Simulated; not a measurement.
# Doped leads and a thin layer: AgCl/CaS, part 2 of 3

How does the resistance of AgCl/CaS depend on the carrier density? The lead is AgCl rock salt(001) and the layer set into it CaS rock salt(001), on a common net of side 3.967 Å (+0.0 % and -1.8 % against typed lattice constants near PBE's). Layer spacings come from each crystal relaxed along the normal on that net, and the joins take the mean spacing. The first steps treat the bulk crystals alone.

PBE DFT, plane waves, PAW files (the session's first sound run).

So far. Step 3 (Band edges, strain -0.0175, crystal CaS rock salt(001)): The searched edges give 2.31 eV, as on the mesh.

### Step 4. Relaxing along the normal, strain 0, crystal AgCl rock salt(001)

System of this step: AgCl. Symmetry: Fm-3m, No. 225, cubic system. The conventional cell has a = 5.610 Å, b = 5.610 Å, c = 5.610 Å, α = 90.00°, β = 90.00°, γ = 90.00°. Nearest to Cl lie 6 Ag at 2.80 to 2.81 Å. Ag has 6 Cl at 2.80 to 2.81 Å nearest. Farther neighbours and most contacts between anions are not listed.

The crystal is held to the common net and relaxed along the normal.

input.yaml reads:

```yaml
crystal:
  lattice:
    - [3.967, 0.0, 0.0]
    - [0.0, 3.967, 0.0]
    - [0.0, 0.0, 5.6098703586]
  atoms:
    - { symbol: Cl, position: [0.0, 0.0, 0.0] }
    - { symbol: Ag, position: [0.5, 0.5, 0.0] }
    - { symbol: Cl, position: [0.5, 0.5, 0.5] }
    - { symbol: Ag, position: [0.0, 0.0, 0.5] }
kpoints:
  mp_grid: { grid: [6, 6, 4] }
scf:
  occupations: { method: fixed }
  max_iter: 120
hamiltonian:
  xc: pbe
output: {}
relax:
  f_tol: 0.01
  max_steps: 40
  cell: { fix: [a, b, angles] }
```

Command:

```bash
$ dft run input.yaml --threads 4 --pin off --max-ram 16384MiB --backend cpu --events-out ev --progress --plain --runs-dir out
```

Numbers of over 12 decimals in the logs are rounded to 6 here.

The program printed:

```text
[...]
Crystal: 4 atoms, lattice volume = 88.283 Å³
Basis set: ecut = 420 eV, 1715 PW (Γ), exchange–correlation on 54×54×80 points (8 copies of the dense FFT grid, shifted against one another)
Bands: 32, of which v1, the nominal top of the filled ones, is band 26 counted from 1 (25 counted from 0)
Symmetry: 32 space group operations
[...]
k-points: 30 of 144
[...]
SCF iter   1: F=—  HF=-17341.795219 eV  |F-HF|=—  |Δ(HF+E_count)|=         —  Δρ=4.30e-4  dr2=8.93e-5  ethr=1.77e-3  ⟨swp⟩=4.0  Hψ=2942  notcnv=0  defer=116
[...]
SCF iter   3: F=—  HF=-17341.796901 eV  |F-HF|=—  |Δ(HF+E_count)|=   4.67e-5  Δρ=7.14e-5  dr2=2.90e-6  ethr=4.17e-8  ⟨swp⟩=2.5  Hψ=1547  notcnv=0  defer=90
automatic band count: iteration 3 solves 31 bands in place of 32: the levels show a gap, and the empty bands left out lie too high to hold charge; the band table lists the bands solved (type scf.n_extra_bands for more)
SCF iter   4: F=—  HF=-17341.796905 eV  |F-HF|=—  |Δ(HF+E_count)|=   3.67e-6  Δρ=3.67e-5  dr2=8.30e-7  ethr=5.58e-9  ⟨swp⟩=2.0  Hψ=1622  notcnv=0  defer=90
[...]
SCF iter   6: F=-17341.796906 eV  HF=-17341.796906 eV  |F-HF|=6.84e-9  |Δ(HF+E_count)|=   1.65e-7  Δρ=1.55e-6  dr2=2.55e-9  ethr=1.73e-10  ⟨swp⟩=2.0  Hψ=3060  notcnv=0
SCF 1 converged in 6 iterations: F = -17341.796906 eV  dr2 = 2.55e-9
[...]
relax step   1: F+E_penalty+E_count = -17341.79690625 eV  Δ(F+E_penalty+E_count) = +0.000e0 eV  max|allowed force component| = 6.252e-29 eV/Å  Δτ_max = 0.0000 Å  P = +0.035 GPa  Ω = 88.283 Å³  fix = [a, b, alpha, beta, gamma]  reactions: a +0.037, b +0.037 GPa  (6 SCF iters, dr2 threshold 1.00e-7 eV, accepted)
[...]
SCF iter   5: F=-17341.796906 eV  HF=-17341.796906 eV  |F-HF|=6.55e-11  |Δ(HF+E_count)|=  7.28e-11  Δρ=3.17e-7  dr2=3.38e-11  ethr=1.00e-12  ⟨swp⟩=4.0  Hψ=3108  notcnv=0
SCF 2 converged in 5 iterations: F = -17341.796906 eV  dr2 = 3.38e-11
relax step   2: F+E_penalty+E_count = -17341.79690626 eV  Δ(F+E_penalty+E_count) = -1.241e-9 eV  max|allowed force component| = 6.769e-29 eV/Å  Δτ_max = 0.0000 Å  P = +0.035 GPa  Ω = 88.283 Å³  fix = [a, b, alpha, beta, gamma]  reactions: a +0.037, b +0.037 GPa  stress off target by 3.08e-2 GPa on what of the cell is left free  SCF on the basis re-selected at this cell (its energy is not comparable with the rows above)  (5 SCF iters)
basis re-selected at this cell: Δ(F+E_penalty+E_count) = -1.241e-9 eV, ΔP = -0.000 GPa vs the last step (what re-selecting the basis moved, of the pressure what is left beyond the Pulay correction that the steps carried, after the strain that the cell walked since its last selection, with what the two solves' SCF thresholds leave and, on support functions, any second-order correction that the steps lacked; it is no m [...]
SCF converged after 5 iterations
Free energy (F): -17341.796906 eV
[...]
Internal energy: -17341.796906 eV  (E = F + TS)
E sigma→0 (E₀):  -17341.796906 eV
Fermi energy:    7.532250 eV
[...]
--- Stress (GPa, compression-positive) ---
        0.037125       0.000000       0.000000
        0.000000       0.037125       0.000000
        0.000000       0.000000       0.030796
  P = ⅓ Tr σ = 0.0350 GPa (0.350 kbar)
--- Relaxed structure (1 steps of the walk, 1 accepted, 1 SCFs on fresh bases) ---
[...]
cell:  # Å, volume = 88.2830 Å³
    - [3.967, 0.0, 0.0]
    - [0.0, 3.967, 0.0]
    - [0.0, 0.0, 5.6098703586]
  atoms:
    - { symbol: Cl, position: [0.0, 0.0, 0.0] }
    - { symbol: Ag, position: [0.5, 0.5, 0.0] }
    - { symbol: Cl, position: [0.5, 0.5, 0.5] }
    - { symbol: Ag, position: [0.0, 0.0, 0.5] }
```

The job ended after 2 s (4 threads of Arm Neoverse V2, shared host; peak memory 0.4 GiB).

Little changed from the start: no atom moved by 0.005 Å and no cell edge by 0.1 %.

This step gave:

```
free energy  : -17341.7969 eV
Fermi energy : 7.532 eV
pressure     : 0.03502 GPa
```

### Step 5. Band edges, strain 0, crystal AgCl rock salt(001)

The band edges of the next crystal.

input.yaml, the sections that differ from step 4:

```yaml
kpoints:
  mp_grid: { grid: [6, 6, 6] }
  band_path: { path: [VBM, CBM], npoints: 24 }
output:
  eigenvalues: true
checkpoint:
  write: AgCl.run
  compress: false
  write_wavefunctions: false
# crystal, scf, hamiltonian: as in step 4
# relax: removed
```

The program printed:

```text
[...]
Crystal: 4 atoms, lattice volume = 88.283 Å³
Basis set: ecut = 420 eV, 1715 PW (Γ)
Bands: 32, of which v1, the nominal top of the filled ones, is band 26 counted from 1 (25 counted from 0)
Symmetry: 32 space group operations
[...]
k-points: 40 of 216
[...]
SCF iter   1: F=—  HF=-17341.795255 eV  |F-HF|=—  |Δ(HF+E_count)|=         —  Δρ=4.30e-4  dr2=8.93e-5  ethr=1.77e-3  ⟨swp⟩=4.0  Hψ=3921  notcnv=0  defer=157
[...]
SCF iter   6: F=-17341.796888 eV  HF=-17341.796888 eV  |F-HF|=6.86e-9  |Δ(HF+E_count)|=   1.62e-7  Δρ=1.56e-6  dr2=2.54e-9  ethr=1.71e-10  ⟨swp⟩=6.5  Hψ=5552  notcnv=0
SCF 1 converged in 6 iterations: F = -17341.796888 eV  dr2 = 2.54e-9
[...]
SCF converged after 6 iterations
Free energy (F): -17341.796888 eV
[...]
Internal energy: -17341.796888 eV  (E = F + TS)
E sigma→0 (E₀):  -17341.796888 eV
Fermi energy:    7.532222 eV
[...]
--- Band table (eV; the first three rows and the last of 40) ---
  k-point 0: bands = [... 22 lower, 5.4359, 5.6687, 5.6687, 5.7319, 8.4545, 9.9643, 15.5495, 16.0608, ... 2 higher]
  k-point 1: bands = [... 22 lower, 5.7215, 5.7215, 5.9059, 5.9063, 8.9181, 10.1935, 15.6308, 15.7149, ... 2 higher]
  k-point 2: bands = [... 22 lower, 5.8202, 5.8202, 6.1675, 6.1836, 9.9878, 10.7596, 14.9808, 15.8795, ... 2 higher]
  k-point 39: bands = [... 22 lower, 5.6690, 5.6690, 6.4299, 6.4299, 11.6804, 11.6804, 15.3910, 15.3910, ... 2 higher]
```

Elapsed: 4.9 s, on 4 threads; peak memory 0.38 GiB; 18 s of CPU time.

Numbers from this step:

- gap on the k-mesh: 0.9223 eV
- gap on path: 0.9223 eV, by band count; negative where bands overlap
- edge places on path: 0, 0.9699 1/A along the path

Electronic bands along the path, in eV, zero at the Fermi level (highest filled level under fixed occupations); v1 is the highest filled band, c1 the lowest empty one:

```
  point     v4     v3     v2     v1    c1    c2    c3    c4
    VBM   0.00   0.00   0.00   0.00  4.33  4.33  6.35  6.35
halfway  -0.99  -0.91  -0.75  -0.75  2.91  3.98  6.57  7.79
    CBM  -2.10  -1.86  -1.86  -1.80  0.92  2.43  8.02  8.53
```

The searched edges give 0.922 eV, as on the mesh.

### Step 6. Conductance between doped leads, carrier density 1e21 holes a cm³

This step: PBE DFT, plane waves, PAW files; ballistic transmission by layer matching, the first crystal as both leads.

System of this step: AgCl (8) / CaS (2). The cell holds 20 atoms: 8 Cl, 8 Ag, 2 S and 2 Ca. Its edges and angles: a = 3.967 Å, b = 3.967 Å, c = 28.192 Å, α = 90.0°, β = 90.0°, γ = 90.0°. Regions: 0: AgCl, 16 atoms (8 Cl and 8 Ag); 1: CaS, 4 atoms (2 S and 2 Ca). The structure's axis is c. The cell carries charge +0.44366.

A background charge fills the lead's band edge, with occupations at 300 K and a denser mesh for the small Fermi surface.

input.yaml reads:

```yaml
crystal:
  lattice:
    - [3.967, 0.0, 0.0]
    - [0.0, 3.967, 0.0]
    - [0.0, 0.0, 28.191939243]
  atoms:
    - { symbol: Cl, position: [0.0, 0.0, 0.0] }
    - { symbol: Ag, position: [0.5, 0.5, 0.0] }
    - { symbol: Cl, position: [0.5, 0.5, 0.0994942262] }
    - { symbol: Ag, position: [0.0, 0.0, 0.0994942262] }
    - { symbol: Cl, position: [0.0, 0.0, 0.1989884523] }
    - { symbol: Ag, position: [0.5, 0.5, 0.1989884523] }
    - { symbol: Cl, position: [0.5, 0.5, 0.2984826785] }
    - { symbol: Ag, position: [0.0, 0.0, 0.2984826785] }
    - { symbol: Cl, position: [0.0, 0.0, 0.3979769047] }
    - { symbol: Ag, position: [0.5, 0.5, 0.3979769047] }
    - { symbol: Cl, position: [0.5, 0.5, 0.4974711309] }
    - { symbol: Ag, position: [0.0, 0.0, 0.4974711309] }
    - { symbol: Cl, position: [0.0, 0.0, 0.596965357] }
    - { symbol: Ag, position: [0.5, 0.5, 0.596965357] }
    - { symbol: Cl, position: [0.5, 0.5, 0.6964595832] }
    - { symbol: Ag, position: [0.0, 0.0, 0.6964595832] }
    - { symbol: S, position: [0.0, 0.0, 0.797218244] }
    - { symbol: Ca, position: [0.5, 0.5, 0.797218244] }
    - { symbol: S, position: [0.5, 0.5, 0.8992413393] }
    - { symbol: Ca, position: [0.0, 0.0, 0.8992413393] }
total_charge: 0.44366
kpoints:
  mp_grid: { grid: [12, 12, 3] }
scf:
  occupations: { method: fermi_dirac, width: 0.02585 }
  max_iter: 120
hamiltonian:
  xc: pbe
output:
  eigenvalues: true
  transmission: { leads: [[6, 8]], kmesh: [24, 24] }
  write_potential: true
  write_density: true
  volumetric_format: npy
```

The program printed:

```text
[...]
Crystal: 20 atoms, lattice volume = 443.659 Å³
Basis set: ecut = 420 eV, 8719 PW (Γ)
Bands: 144, of which v1, the nominal top of the filled ones, is band 120 counted from 1 (119 counted from 0)
Symmetry: 16 space group operations
[...]
k-points: 56 of 432
[...]
SCF iter   1: F=—  HF=-74817.348277 eV  |F-HF|=—  |Δ(HF+E_count)|=         —  Δρ=8.77e-3  dr2=2.94e0  ethr=1.77e-3  ⟨swp⟩=6.6  Hψ=29647  notcnv=0  defer=445
[...]
SCF iter  13: F=-74817.023183 eV  HF=-74817.023183 eV  |F-HF|=4.76e-8  |Δ(HF+E_count)|=   8.20e-8  Δρ=2.19e-6  dr2=5.38e-8  ethr=4.17e-11  ⟨swp⟩=10.3  Hψ=34090  notcnv=0
SCF 1 converged in 13 iterations: F = -74817.023183 eV  dr2 = 5.38e-8
[...]
transmission: 337 of 3367 steps passed
transmission: 678 of 3367 steps passed
[...]
transmission: 3367 of 3367 steps passed
Second SCF, for the conductance: iteration 1, dr2 8.177e-5 eV
Second SCF, for the conductance: iteration 2, dr2 6.155e-6 eV
Second SCF, for the conductance: iteration 3, dr2 2.832e-6 eV
Second SCF, for the conductance: iteration 4, dr2 1.179e-6 eV
Second SCF, for the conductance: iteration 5, dr2 6.111e-7 eV
Second SCF, for the conductance: iteration 6, dr2 1.951e-7 eV
Second SCF, for the conductance: iteration 7, dr2 4.380e-8 eV
transmission: 337 of 3367 steps passed
transmission: 678 of 3367 steps passed
[...]
transmission: 3367 of 3367 steps passed
SCF converged after 13 iterations
Free energy (F): -74817.023183 eV
[...]
Internal energy: -74817.003510 eV  (E = F + TS)
E sigma→0 (E₀):  -74817.013347 eV
Entropy (-TS):   -0.019673 eV (-0.984 meV/atom)
Fermi energy:    7.218167 eV
[...]
--- Band table (eV; the first three rows and the last of 56) ---
  k-point 0: bands = [... 116 lower, 6.8037, 6.8037, 7.2069, 7.2069, 8.3675, 8.9999, 9.3984, 9.7961, ... 20 higher]
  k-point 1: bands = [... 116 lower, 6.8037, 6.8037, 7.2069, 7.2069, 8.4175, 8.8380, 9.6200, 9.7968, ... 20 higher]
  k-point 2: bands = [... 116 lower, 6.7413, 6.7575, 6.9960, 7.1346, 8.5791, 9.1303, 9.5253, 9.9451, ... 20 higher]
  k-point 55: bands = [... 116 lower, 6.2481, 6.2481, 6.3994, 6.3994, 9.8392, 9.8392, 10.1458, 10.1458, ... 20 higher]
--- Transmission ---
  basis      : 137 plane waves across, 37 finite elements along
  points     : 91, standing for a mesh of 24 x 24
  filling    : by a second SCF (7 iterations) under fermi_dirac of width 0.025852 eV on a mesh of 24 x 24 x 4, whose Fermi level is 7.216787 eV
  energies   : 21 from -0.258520 to 0.258520 eV about the Fermi level, 0.025852 eV apart; the leads are filled to 0.000000 eV, and channels, transmission and decay are at 0.000000 eV
  crystal 0  : Cl1Ag1, at the sites [6, 8], period 2.8049 Å, over 22.44 Å; its Hamiltonian steps by up to 30.4 meV: too much for a lead, lay more layers or, if its atoms are ordered, name the step of that order
    offset         : up to 0.0000 Å between an atom of the period and one for which it stands
    filled         : 11.1 meV under the level at which it is neutral
    channels       : 2.777778e-1 a spin
    conductance    : 1.6350e14 S/m² at 300 K; may be off by some 0.1 % by where its bands' edges are placed, 9.2 % from the k-mesh, 18.2 % from the distance to neutral
    slowest decay  : 0.0055 /Å at (0.3333, 0.1667)
  junction   : crystal 0 to crystal 0, 9.88 to 35.27 Å
    transmission   : 6.619722e-2 a spin
    conductance    : 4.0738e13 S/m² at 300 K (3.9727e13 on every other point, 4.0528e13 on every other energy)
    error estimate : 0.5 % from the energy spacing and 2.0 % from band edges of the leads and from resonances (wavevectors taken as independent; lower de), 15.8 % from the k-mesh, 29011.8 % from the steps of its leads' Hamiltonians or their offsets (lay more layers), 20.8 % from the distance to neutral
    resistance     : 1.8430e-2 Ω µm² beyond half of each lead's own
```

Elapsed: 15 min, on 4 threads; peak memory 9.1 GiB.

Numbers from this step:

```yaml
free_energy: -74817.0232 eV
fermi_energy: 7.218 eV
transmission_at_the_fermi_level_a_spin_zone_mean: 0.06620
channels_of_the_lower_lead: 0.2778
potential_step_in_the_lower_lead: 30.4 meV
ballistic_conductance_of_the_lower_lead: 1.64e14 S/m²
junction_conductance: 4.07e13 S/m²
error_estimates_by_source_in_the_log_s_order: 0.5, 2, 15.8, 29012, 20.8 %
resistance_area_product_beyond_the_leads: 0.01843 Ω um²
```

One spin. Transmission, zone mean against energy, zero at the Fermi level of the second SCF:

```
energy (eV)  transmission, zone mean
     -0.259                    0.333
     -0.233                    0.339
     -0.207                    0.352
     -0.181                    0.338
     -0.155                    0.323
     -0.129                    0.315
     -0.103                    0.269
     -0.078                    0.233
     -0.052                    0.183
     -0.026                    0.129
      0.000                   0.0662
      0.026                   0.0171
      0.052                        0
      0.078                        0
      0.103                        0
      0.129                        0
      0.155                        0
      0.181                        0
      0.207                        0
      0.233                        0
      0.259                        0
```

One spin. Open channels, zone mean against energy, zero at the Fermi level of the second SCF:

```
energy (eV)  open channels, zone mean
     -0.259                      1.19
     -0.233                      1.14
     -0.207                      1.15
     -0.181                      1.06
     -0.155                     0.986
     -0.129                     0.958
     -0.103                     0.875
     -0.078                     0.722
     -0.052                     0.722
     -0.026                     0.514
      0.000                     0.278
      0.026                     0.125
      0.052                         0
      0.078                         0
      0.103                         0
      0.129                         0
      0.155                         0
      0.181                         0
      0.207                         0
      0.233                         0
      0.259                         0
```

Transmission over k1 and k2. At 0.0000 eV from the Fermi level.

Ten even steps from '0' (0.000) to '9' (0.932):
```
000000000012521000000000
000000000089998000000000
000000000990009900000000
000000000200000200000000
000000000000000000000000
000000000000000000000000
000000000000000000000000
000000000000000000000000
000920000000000000002900
018900000000000000000981
029000000000000000000092
059000000000000000000095
029000000000000000000092
018900000000000000000981
000920000000000000002900
000000000000000000000000
000000000000000000000000
000000000000000000000000
000000000000000000000000
000000000200000200000000
000000000990009900000000
000000000089998000000000
000000000012521000000000
000000000000000000000000
```
Columns: k1 (b1) from -0.5 to 0.458; rows upwards: k2 (b2) from -0.5 to 0.458.

Open channels of the lower lead over k1 and k2. At 0.0000 eV from the Fermi level.

Ten even steps from '0' (0.00) to '9' (4.00):
```
000000000055955000000000
000000000055555000000000
000000000550005500000000
000000000500000500000000
000000000000000000000000
000000000000000000000000
000000000000000000000000
000000000000000000000000
000550000000000000005500
055500000000000000000555
955000000000000000000055
995000000000000000000059
955000000000000000000055
055500000000000000000555
000550000000000000005500
000000000000000000000000
000000000000000000000000
000000000000000000000000
000000000000000000000000
000000000500000500000000
000000000550005500000000
000000000055555000000000
000000000055955000000000
000000000009990000000000
```
Columns: k1 (b1) from -0.5 to 0.458; rows upwards: k2 (b2) from -0.5 to 0.458.

G = 4.1e13 S/m² (1/G = 0.0245 Ω µm²). The largest error estimate is 29012 %, from the leads' potential steps. In the worse lead the potential repeats within 30 meV, which the program flags as too much for a lead, so the lead is short or a field runs through it.

(Part 2 of 3 ends here.)

[Logs are printed without paths, hosts, clocks, repeated set-up lines and the standing remarks that a program may print on its own settings, such as how far it seeks lower states.]

[Hosts, paths, dates, database ids (printed as entryN), source tags and the programs' standing remarks are cut or masked in the printed files.]
